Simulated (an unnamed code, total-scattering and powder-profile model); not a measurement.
# Cell from a noisy scan: CuPb2S2Br2

Simulated profile: kinematic lines, pseudo-Voigt shape with a Gaussian part from the instrument and a Lorentzian part 0.9λ/(D cos θ) + 4ε tan θ from the sample; no absorption or asymmetry.

Set-up: Cu Kα1 X-rays, λ = 1.5406 Å; 10° to 70° in steps of 0.02°; instrument width H² = U tan²θ + V tan θ + W with U = 0.00531, V = -0.0023, W = 0.00356 deg²; strongest peak 10000 counts, Poisson noise, background 0.5 % of it at low angle. The phase is pure CuPb2S2Br2. A made-up structure: cell and coordinates come from a PBEsol relaxation of a made-up starting structure. Peaks picked from the smoothed scan:

```tsv
2θ (°)	height	FWHM (°)
19.505	74.8	0.175
23.019	2.4	0.194
25.469	90.9	0.185
26.470	21.6	0.167
28.916	18.6	0.183
34.596	49.7	0.173
35.356	100.0	0.198
37.780	63.6	0.193
42.863	17.2	0.202
44.275	2.7	0.171
44.680	2.5	0.159
45.265	5.8	0.166
46.118	32.1	0.209
47.042	15.3	0.192
52.150	25.5	0.216
54.493	18.4	0.248
57.006	4.5	0.208
58.435	3.2	0.210
60.385	4.0	0.217
61.071	6.3	0.194
61.842	22.9	0.255
62.877	3.2	0.192
66.185	7.0	0.107
66.647	23.7	0.264
69.802	2.6	0.191
```

Picked widths are read at half the prominence, so those of peaks with close neighbours or at the end of the range are artefacts.

Q: What cell do the peaks give, and how far can it be trusted?

On tetragonal axes (1/d² = (h² + k²)/a² + l²/c²) the peaks free of neighbours at other d are 19.505° = 101, 23.019° = 004, 25.469° = 103, 26.470° = 110, 28.916° = 112, 34.596° = 105, 35.356° = 114, 37.780° = 200, 42.863° = 211, 45.265° = 107, 46.118° = 213, 47.042° = 008, 52.150° = 215, 57.006° = 109, 58.435° = 301, 62.877° = 312. Least squares on the picked positions gives a = 4.7586 Å, c = 15.4430 Å, r.m.s. 0.0036° in 2θ. The other picked peaks are weak, overlap or lie at the end of the range, and are left out of the fit.

The simulation used a = 4.7587 Å, c = 15.4429 Å in I4/mmm, with crystallites of 60 nm and microstrain 0.0005; 32 lines above 0.2 % of the strongest lie in the range and 25 maxima were picked. The fitted edges miss the true ones by up to 0.0001 Å.

All indices obey h+k+l=2n, so the lattice is body-centred (I). The space group sets no further condition on zones or rows. Absences alone leave I4, I-4, I4/m, I422, I4mm, I-4m2, I-42m and I4/mmm; intensities must choose among them. The listed lines don't settle it: they also obey conditions that the true group lacks (for one, 00l: l=4n), since the lines that break them are weak, overlapped or out of range. Groups such as I4_1 and I4_122, each with conditions of its own, can't be excluded from this list.

The run (unnamed code, cell relaxation, PBEsol, spin-polarised, CuPb2S2Br2, 7 atoms, k-mesh 8×8×8, cutoff 420 eV) took 84 s on 4 threads of Arm Neoverse V1, shared host.

[Logs are printed without paths, hosts, clocks, repeated set-up lines and the standing remarks that a program may print on its own settings, such as how far it seeks lower states.]

[A formula made up here can match a known compound.]
